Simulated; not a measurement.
# How settings change the result for liquid Na2CO3 at 1140 K (192 atoms), part 2 of 2

One fixed geometry of liquid Na2CO3 at 1140 K (192 atoms) is solved on a ladder of settings. A setting counts as converged where the r.m.s. difference of forces stays under 1 % of the r.m.s. force.

Kohn-Sham DFT, PBE, PAW (set soft_2), plane waves.

The cell: 32 C, 96 O and 64 Na. The network of bonds at the start is that of the classical potential that made the cell. Only the Γ point is sampled in the main run, in a cell whose shortest periodic width is 14 Å.

So far. Step 10 (Cutoff 500 eV): Forces differ from the reference by 1.7 meV/Å r.m.s., 0.081 % of their size, well within a tolerance of 1 %; the energy by -3.5 meV/atom. Step 11 (Another try, on a changed input): The change made on purpose: scf.mixing.algorithm = "anderson", scf.mixing.beta = 0.95, scf.mixing.ndim = 1 and scf.mixing.preconditioner = "none".

## (12) Other settings

Changed here: hamiltonian.dispersion = "d3bj", magnetization.spin_polarized = true, scf.n_extra_bands = 32 and starting moments = "other".

This step: Kohn-Sham DFT, PBE+D3(BJ), PAW (set soft_2), plane waves.

Contents of input.yaml:

```yaml
crystal:
  lattice:
    - [14.19262, 0.0, 0.0]
    - [0.0, 14.19262, 0.0]
    - [0.0, 0.0, 14.19262]
  atoms:
    - { symbol: C, position: [0.48969, 0.00632, 0.59955], spin: 0.2 }
    - { symbol: O, position: [0.4058, 0.02326, 0.64036], spin: 0.2 }
    - { symbol: O, position: [0.547, 0.07391, 0.5884], spin: 0.2 }
    - { symbol: O, position: [0.50378, 0.9229, 0.57756], spin: 0.2 }
    - { symbol: C, position: [0.95316, 0.20614, 0.39094], spin: 0.2 }
    - { symbol: O, position: [0.01138, 0.23718, 0.33031], spin: 0.2 }
    - { symbol: O, position: [0.90801, 0.26923, 0.4362], spin: 0.2 }
    - { symbol: O, position: [0.93473, 0.11836, 0.41849], spin: 0.2 }
    - { symbol: C, position: [0.168, 0.49518, 0.77507], spin: 0.2 }
    - { symbol: O, position: [0.20535, 0.4051, 0.78264], spin: 0.2 }
    - { symbol: O, position: [0.18758, 0.54821, 0.70743], spin: 0.2 }
    - { symbol: O, position: [0.13109, 0.52749, 0.84723], spin: 0.2 }
    - { symbol: C, position: [0.80236, 0.60043, 0.95224], spin: 0.2 }
    - { symbol: O, position: [0.77333, 0.61108, 0.03755], spin: 0.2 }
    - { symbol: O, position: [0.88399, 0.5692, 0.94086], spin: 0.2 }
    - { symbol: O, position: [0.75179, 0.63614, 0.88106], spin: 0.2 }
    - { symbol: C, position: [0.95087, 0.31779, 0.71933], spin: 0.2 }
    - { symbol: O, position: [0.87035, 0.3498, 0.70759], spin: 0.2 }
    - { symbol: O, position: [0.00113, 0.3251, 0.64858], spin: 0.2 }
    - { symbol: O, position: [0.97744, 0.27182, 0.79292], spin: 0.2 }
    - { symbol: C, position: [0.75609, 0.76978, 0.16544], spin: 0.2 }
    - { symbol: O, position: [0.68467, 0.7325, 0.20912], spin: 0.2 }
    - { symbol: O, position: [0.83956, 0.76464, 0.20322], spin: 0.2 }
    - { symbol: O, position: [0.74121, 0.81377, 0.08873], spin: 0.2 }
    - { symbol: C, position: [0.16745, 0.08385, 0.62644], spin: 0.2 }
    - { symbol: O, position: [0.10618, 0.08282, 0.69742], spin: 0.2 }
    - { symbol: O, position: [0.17913, 0.01133, 0.57854], spin: 0.2 }
    - { symbol: O, position: [0.21817, 0.16063, 0.60656], spin: 0.2 }
    - { symbol: C, position: [0.47043, 0.55439, 0.92843], spin: 0.2 }
    - { symbol: O, position: [0.40895, 0.6163, 0.9659], spin: 0.2 }
    - { symbol: O, position: [0.44251, 0.47494, 0.90809], spin: 0.2 }
    - { symbol: O, position: [0.56706, 0.55763, 0.93311], spin: 0.2 }
    [... 154 atom lines left out ...]
    - { symbol: Na, position: [0.56647, 0.3704, 0.9078], spin: 0.2 }
    - { symbol: Na, position: [0.29139, 0.44028, 0.62942], spin: 0.2 }
    - { symbol: Na, position: [0.78947, 0.15951, 0.44639], spin: 0.2 }
    - { symbol: Na, position: [0.22806, 0.10428, 0.1016], spin: 0.2 }
    - { symbol: Na, position: [0.96534, 0.3948, 0.34729], spin: 0.2 }
    - { symbol: Na, position: [0.39809, 0.85193, 0.67136], spin: 0.2 }
kpoints:
  mp_grid: { grid: [1, 1, 1] }
hamiltonian:
  xc: pbe
  dispersion: d3bj
scf:
  occupations: { method: fixed }
  n_extra_bands: 32
output:
  forces: true
  stress: true
  populations: true
  dos:
    method: { smearing: { sigma: 0.1 } }
    de: 0.1
    projected: { site_lists: { C: [C], Na: [Na], O: [O] } }
  eigenvalues: true
magnetization:
  spin_polarized: true
```

On the command line:

```console
> dft run input.yaml --threads 16 --pin off --max-ram 31232MiB --backend cpu --events-out ev --progress --plain --runs-dir out
```

Wall time 0.06 s (16 threads of Arm Neoverse V1, shared host); peak memory 0.073 GiB.

The run ended with an error.

The program's message: “Error: inconsistent input (scf.occupations.method, magnetization): a σ = 0 step fill (method: fixed, or a smearing width below the step floor) with no hard lock on the total moment puts the same N_el/ …”

Runs without a result: hamiltonian.dispersion = "d3bj", magnetization.spin_polarized = true, scf.n_extra_bands = 32 and starting moments = "other" (refused).

## (13) All settings compared

Each row is set against the plane-wave reference (Kohn-Sham DFT, PBE, PAW (set soft_2), plane waves; r.m.s. force component 2.09 eV/Å). Energies are set beside the reference only for runs with its functional, potentials and electron count. The program adds a Pulay correction for the finite basis to its stress, so pressure follows the cutoff otherwise than in a code without one. Times are for 16 threads of Arm Neoverse V1, shared host. The reference's time includes grids, which some other runs skip.

| run | Δ force, r.m.s. (meV/Å) | share of r.m.s. force (%) | Δ energy (meV/atom) | Δ pressure (GPa) | Δ gap (eV) | cycles | time | host memory (GiB) |
| --- | --- | --- | --- | --- | --- | --- | --- | --- |
| reference | - | - | - | - | - | 11 | 61 s | 5.3 |
| own harder PAW set (930 eV) | 9.29 | 0.445 | - | 0.0357 | 7.0e-4 | 14 | 3 min | 16 |
| dispersion D3(BJ) | 4.21 | 0.202 | - | -1.26 | 0 | 11 | 54 s | 5.3 |
| spin polarised § | 0.012 | 6.0e-4 | 0 | 0 | 0 | 14 | 58 s | 6.0 |
| support functions low | 5.58 | 0.267 | -5.11 | -0.0201 | -0.0013 | 16 | 2.6 min | 8.5 |
| k-mesh 2×2×2 | 0.347 | 0.0166 | -0.0607 | -4.0e-4 | 5.0e-4 | 11 | 8.6 min | 23 |
| support functions high | 5.35 | 0.256 | -5.17 | -0.0195 | 9.0e-4 | 24 | 13 min | 25 |
| accuracy high | 0.006 | 3.0e-4 | 0 | 0 | 0 | 13 | 56 s | 5.5 |
| cutoff 500 eV | 1.69 | 0.0811 | -3.51 | -0.0023 | 8.0e-4 | 11 | 66 s | 6.6 |

§ No starting moments were typed, so this run doesn't test for magnetism.

## (14) What the reference run shows

With the settings judged, the reference run is read for its physics.

Length of the force by element:

| element | coordination | atoms | mean length of the force (eV/Å) | spread | least | most |
| --- | --- | --- | --- | --- | --- | --- |
| C | all | 32 | 4.47 | 2.75 | 1.38 | 11.9 |
| Na | all | 64 | 0.661 | 0.278 | 0.156 | 1.46 |
| O | all | 96 | 2.96 | 2.81 | 0.306 | 15.3 |

Löwdin charges by element (they lack the spilled electrons, 0.045 e an atom on average):

| element | coordination | atoms | mean charge (e) | spread | least | most |
| --- | --- | --- | --- | --- | --- | --- |
| C | all | 32 | 0.639 | 0.023 | 0.589 | 0.697 |
| Na | all | 64 | 0.790 | 0.0174 | 0.764 | 0.840 |
| O | all | 96 | -0.651 | 0.0475 | -0.748 | -0.516 |

States in the cell by windows of 1 eV, zero at the Fermi level; the larger projections on atomic orbitals stand beside the total:

| from (eV) | to (eV) | total | O p | Na s | C p | O s |
| --- | --- | --- | --- | --- | --- | --- |
| -14 | -10 | 0.0 | 0.0 | 0.0 | 0.0 | 0.0 |
| -10 | -9 | 2.1 | 1.2 | 0.1 | 0.0 | 0.6 |
| -9 | -8 | 50.3 | 28.2 | 2.0 | 1.1 | 13.7 |
| -8 | -7 | 66.3 | 40.5 | 1.3 | 13.4 | 8.8 |
| -7 | -6 | 125.8 | 80.6 | 1.5 | 27.1 | 14.5 |
| -6 | -5 | 11.5 | 7.3 | 0.1 | 2.6 | 1.3 |
| -5 | -4 | 0.4 | 0.4 | 0.0 | 0.0 | 0.0 |
| -4 | -3 | 72.0 | 67.6 | 2.8 | 0.3 | 0.3 |
| -3 | -2 | 152.4 | 146.8 | 2.5 | 0.4 | 0.4 |
| -2 | -1 | 56.2 | 54.9 | 0.4 | 0.1 | 0.1 |
| -1 | 0 | 37.8 | 37.2 | 0.2 | 0.0 | 0.0 |
| 0 | 1 | 1.2 | 1.1 | 0.0 | 0.0 | 0.0 |
| 1 | 2 | 2.2 | 0.1 | 1.6 | 0.0 | 0.3 |
| 2 | 3 | 15.6 | 1.5 | 10.7 | 0.9 | 1.3 |
| 3 | 4 | 27.7 | 4.2 | 14.8 | 3.9 | 1.5 |
| 4 | 5 | 57.0 | 14.6 | 16.8 | 15.8 | 1.4 |

With fixed occupations the program's Fermi level is the highest filled level; weight inside the gap is the broadening of levels at its edges.

Between -26 and -14 eV lie 576 more states.

The stored curve holds about 1152 of the 1280 electrons; the rest, give or take the few that broadening carries across the Fermi level, lie in deeper levels below its range.

The levels nearest the highest filled one (over half full), pooled over k-points and spins:

| level less the highest filled one (eV) | occupation |
| --- | --- |
| -0.533 | 2 |
| -0.514 | 2 |
| -0.486 | 2 |
| -0.321 | 2 |
| -0.318 | 2 |
| 0 | 2 |
| 1.60 | 0 |
| 2.12 | 0 |
| 2.37 | 0 |
| 2.37 | 0 |
| 2.45 | 0 |
| 2.62 | 0 |

Valence density in the ac plane at fractional y = 0.116, with atoms of O and C and Na within 0.2 Å of it. It is the smooth field of the valence electrons, not physical close to the nuclei.

Ten steps, logarithmic in the rise over the least value, from '0' (0 e/Å³) to '9' (14 e/Å³), each cell a mean:
```
0012455332210000000123210001356531100000
0001344555431000000279851001245554432100
0000123454321000000268841011344567874100
5530001232110000000012100001222246763113
9961000111100121000000000000000012221026
6632211000014886200000000000000000000013
0134653100014897200000000000000000010000
0135654321101232100000000001222112344210
0012344554210000100112321014676434687420
0000134555310000001135532124776544565310
0000011222210000121124431012343322221100
0000000000000000111011110000011110000000
1000000000000121100000001100002431123442
2000000000012565310000001100002442147875
1000000000124787520000000012111110135764
0001100001345665310011111246642000012221
0024531002355432000123322357863100000000
0013320001233210000123333345542000000000
0000000000010000000011112222100000000000
0000000000000000000000001111000000000000
0000000267520000122210001110000000000000
0000000489830001257752101210000000000000
0000001145410001367753100000111100000000
0001233210000000134421000001244310000000
```
Columns run along a (14.2 Å), rows up along c (14.2 Å). Atoms in or near the plane, at fractional coordinates: O at (0.93, 0.42), O at (0.73, 0.61), O at (0.88, 0.63), O at (0.47, 0.07), O at (0.70, 0.31), C at (0.31, 0.32), O at (0.36, 0.39), C at (0.77, 0.91), O at (0.85, 0.88), Na at (0.35, 0.74), Na at (0.54, 0.91), Na at (0.02, 0.80), Na at (0.23, 0.10).

Electrostatic potential energy in the ac plane at fractional y = 0.116, with atoms of O and C and Na within 0.2 Å of it. With pseudopotentials it is smooth inside the atoms' cores, unlike the true potential.

Ten even steps from '0' (-42 eV) to '9' (8 eV), each cell a mean:
```
9999756888999999999887788999853689999999
9999975114799999998720058999840026689999
9999986214899999998731168999851120028999
5578999889999999999888889999998874258987
0048999999999888999999999999999999999983
4478999999986114899999999999999999999987
9997579999986103899999999999999999999999
9996357889998778999999999999999999878999
9999862257999999999999999998324887202799
9999874456999999999996589997202656535899
9999999999999998888898899999878878999999
9999999999999998888899999999998888999999
9999999999999999999999988889987668998789
9999999999999635899999988889987568982016
9999999999986101699999999999998889995238
9988888999720036999999999985479999999999
9875578999720168999999999840039999999999
9887678999987789999999887665689999999999
9988888999999999999999998789999999999999
9999998888899999999999999899999999999999
9999998743588999999999998889999999999999
9999998600168999952269988889999999999999
9999999865689999940159998899999999999999
9999999999999999997899999999987899998899
```
Columns run along a (14.2 Å; values clipped at the 3rd and 97th percentile), rows up along c (14.2 Å). Atoms in or near the plane, at fractional coordinates: O at (0.93, 0.42), O at (0.73, 0.61), O at (0.88, 0.63), O at (0.47, 0.07), O at (0.70, 0.31), C at (0.31, 0.32), O at (0.36, 0.39), C at (0.77, 0.91), O at (0.85, 0.88), Na at (0.35, 0.74), Na at (0.54, 0.91), Na at (0.02, 0.80), Na at (0.23, 0.10).

Mean Löwdin charges: C +0.64, Na +0.79, O -0.65 e (they miss 0.67 % of the electrons, so they add up to more than the cell's charge). The largest share in the top eV of filled states is O p (99 % of the projected weight), and in the lowest eV of empty states Na s (75 % of the projected weight).

## (15) Local order

These statistics describe the geometry on which the runs were made.

Density 1.97 g/cm³, 14.89 Å³ an atom.

g(r), total and by pair (bins of 0.2 Å):

| r (Å) | total | O-O | O-Na | O-C | Na-Na | Na-C | C-C |
| --- | --- | --- | --- | --- | --- | --- | --- |
| 1.10 | 0.24 | 0.00 | 0.00 | 1.42 | 0.00 | 0.00 | 0.00 |
| 1.30 | 3.39 | 0.00 | 0.00 | 20.35 | 0.00 | 0.00 | 0.00 |
| 1.50 | 0.00 | 0.00 | 0.00 | 0.00 | 0.00 | 0.00 | 0.00 |
| 1.70 | 0.00 | 0.00 | 0.00 | 0.00 | 0.00 | 0.00 | 0.00 |
| 1.90 | 0.02 | 0.06 | 0.00 | 0.00 | 0.00 | 0.00 | 0.00 |
| 2.10 | 0.62 | 1.68 | 0.60 | 0.00 | 0.00 | 0.00 | 0.00 |
| 2.30 | 1.78 | 3.05 | 3.01 | 0.00 | 0.00 | 0.10 | 0.00 |
| 2.50 | 1.09 | 0.04 | 2.83 | 0.00 | 0.00 | 1.22 | 0.00 |
| 2.70 | 0.98 | 0.03 | 1.97 | 0.00 | 0.30 | 2.49 | 0.00 |
| 2.90 | 0.88 | 0.44 | 1.19 | 0.13 | 0.60 | 2.58 | 0.00 |
| 3.10 | 0.90 | 0.54 | 0.97 | 0.15 | 1.22 | 2.53 | 0.00 |
| 3.30 | 0.94 | 0.99 | 0.77 | 0.27 | 1.43 | 2.08 | 0.00 |
| 3.50 | 0.90 | 1.02 | 0.59 | 0.61 | 1.54 | 1.55 | 0.00 |
| 3.70 | 1.01 | 1.31 | 0.72 | 0.77 | 1.45 | 1.25 | 0.33 |
| 3.90 | 0.90 | 0.82 | 0.84 | 1.06 | 1.10 | 0.84 | 0.72 |
| 4.10 | 1.06 | 1.04 | 1.00 | 1.48 | 1.36 | 0.29 | 1.46 |
| 4.30 | 1.06 | 0.95 | 1.01 | 1.68 | 1.15 | 0.42 | 1.06 |
| 4.50 | 1.06 | 1.27 | 0.95 | 1.42 | 1.16 | 0.28 | 1.10 |
| 4.70 | 1.04 | 1.11 | 0.90 | 1.35 | 0.98 | 0.63 | 2.18 |
| 4.90 | 0.94 | 1.08 | 0.81 | 1.08 | 0.88 | 0.48 | 2.42 |
| 5.10 | 1.01 | 1.08 | 0.90 | 1.24 | 1.02 | 0.58 | 1.71 |
| 5.30 | 1.11 | 1.17 | 0.99 | 1.32 | 0.95 | 0.95 | 2.16 |
| 5.50 | 0.98 | 1.09 | 0.96 | 1.04 | 0.85 | 0.88 | 0.95 |
| 5.70 | 1.04 | 1.10 | 1.07 | 1.14 | 0.67 | 1.15 | 0.82 |
| 5.90 | 1.02 | 0.89 | 1.10 | 0.99 | 1.06 | 1.18 | 0.83 |
| 6.10 | 0.97 | 0.96 | 0.89 | 0.87 | 1.01 | 1.36 | 0.95 |
| 6.30 | 1.03 | 0.99 | 1.12 | 0.87 | 0.91 | 1.22 | 0.84 |
| 6.50 | 1.04 | 0.98 | 1.13 | 0.79 | 1.18 | 1.31 | 0.48 |

Bonds by pair of elements; cutoffs follow the first minimum of g(r), held within bounds set by covalent radii, and pairs that aren't listed don't count as bonded:

| pair A-B | cutoff (Å) | bonds | mean length (Å) | spread (Å) | shortest (Å) | B about A | A about B |
| --- | --- | --- | --- | --- | --- | --- | --- |
| O-Na | 3.09 | 354 | 2.58 | 0.252 | 2.06 | 3.69 | 5.53 |
| O-C | 1.73 | 96 | 1.28 | 0.053 | 1.14 | 1 | 3 |

The cutoff for O-Na falls short of the minimum of g(r), so counts run low and odd coordinations can be artefacts.

How many atoms have how many bonded neighbours:

| element | mean | 3 | 4 | 5 | 6 | 7 | 8 |
| --- | --- | --- | --- | --- | --- | --- | --- |
| C | 3 | 32 | 0 | 0 | 0 | 0 | 0 |
| Na | 5.53 | 0 | 8 | 25 | 21 | 9 | 1 |
| O | 4.69 | 6 | 34 | 40 | 16 | 0 | 0 |

First main peaks of g(r), for some of the pairs, lie near 2.2 Å (O-O), 2.4 Å (O-Na), 1.3 Å (O-C) and 2.8 Å (Na-C).

A closer look about O39, which bears the longest force: 8 atoms, nearest first, numbered in the order of the input, with positions taken from that point.

| atom | x | y | z | distance (Å) | bonds | Löwdin charge (e) | Fx | Fy | Fz (eV/Å) |
| --- | --- | --- | --- | --- | --- | --- | --- | --- | --- |
| O39 | 0.00 | 0.00 | 0.00 | 0.00 | 5 | -0.57 | 5.11 | 10.16 | 10.21 |
| C37 | -0.58 | -0.53 | -0.83 | 1.14 | 3 | 0.70 | -7.28 | -6.78 | -2.97 |
| O38 | 0.09 | -1.43 | -1.33 | 1.95 | 5 | -0.65 | 3.38 | -5.61 | -6.05 |
| O40 | -1.91 | -0.75 | -0.81 | 2.21 | 4 | -0.73 | -0.74 | 1.94 | -0.66 |
| Na144 | 1.38 | -1.55 | 1.24 | 2.42 | 5 | 0.83 | -0.02 | 0.19 | 0.30 |
| Na155 | 2.16 | -0.14 | -1.38 | 2.56 | 6 | 0.78 | -0.17 | 0.02 | -0.71 |
| Na174 | 0.86 | 1.84 | 1.73 | 2.66 | 6 | 0.77 | -0.11 | 0.07 | -0.28 |
| Na170 | -2.43 | 0.74 | 0.86 | 2.68 | 6 | 0.80 | 0.05 | -1.45 | -0.19 |

The column of bonds counts only the pairs O-Na within 3.09 Å, O-C within 1.73 Å; other neighbours, such as metal atoms beside each other in a compound, aren't counted, and periodic images can show an atom twice.

## (16) What came out

```json
{
  "free energy per atom": "-821.2908 eV/atom",
  "pressure": "3.128 GPa",
  "r.m.s. force component": "2.089 eV/Å",
  "gap (highest filled to lowest empty level)": "1.595 eV",
  "wall time of the 10 DFT runs": "35 min"
}
```

In words: Tightening the reference moves its forces by 0.081 % with a cutoff of 500 eV, 0.017 % with the k-mesh 2×2×2 and 3.0e-4 % with the preset high at the same cutoff, within the tolerance. Of the other numerical variants, support functions high (0.26 %) and support functions low (0.27 %) stay within 1 % of the reference. Among the changes of functional, dispersion, potentials or spin set against this reference that can be judged, own harder PAW set (930 eV) moves the forces most, by 9.3 meV/Å r.m.s. (0.44 %). Left aside here: spin polarised (0.012 meV/Å). At 192 atoms the fastest of the runs at a preset level, support functions low, takes roughly 2.6 times the time of plane waves (whose run also made extra analyses, so the like-for-like ratio is larger), in 16 SCF cycles against 11. Differences between support functions and plane waves include what basis error the plane-wave run still has.

Between filled and empty levels lie 1.60 eV (at Γ alone); a semilocal functional tends to put such gaps too low. In a disordered cell it changes from sample to sample and from frame to frame.

What to keep in mind: In the spin-polarised runs the search for a state of lower energy was switched off. The force components of 2.1 eV/Å r.m.s. hold both thermal displacement and the mismatch between the potential that made the cell and DFT. The pressure of 3.1 GPa is that of one thermal frame, in which the classical model's bond lengths enter as well as the volume, without the kinetic term.

[Logs are printed without paths, hosts, clocks, repeated set-up lines and the standing remarks that a program may print on its own settings, such as how far it seeks lower states.]

[Hosts, paths, dates, database ids (printed as entryN), source tags and the programs' standing remarks are cut or masked in the printed files.]
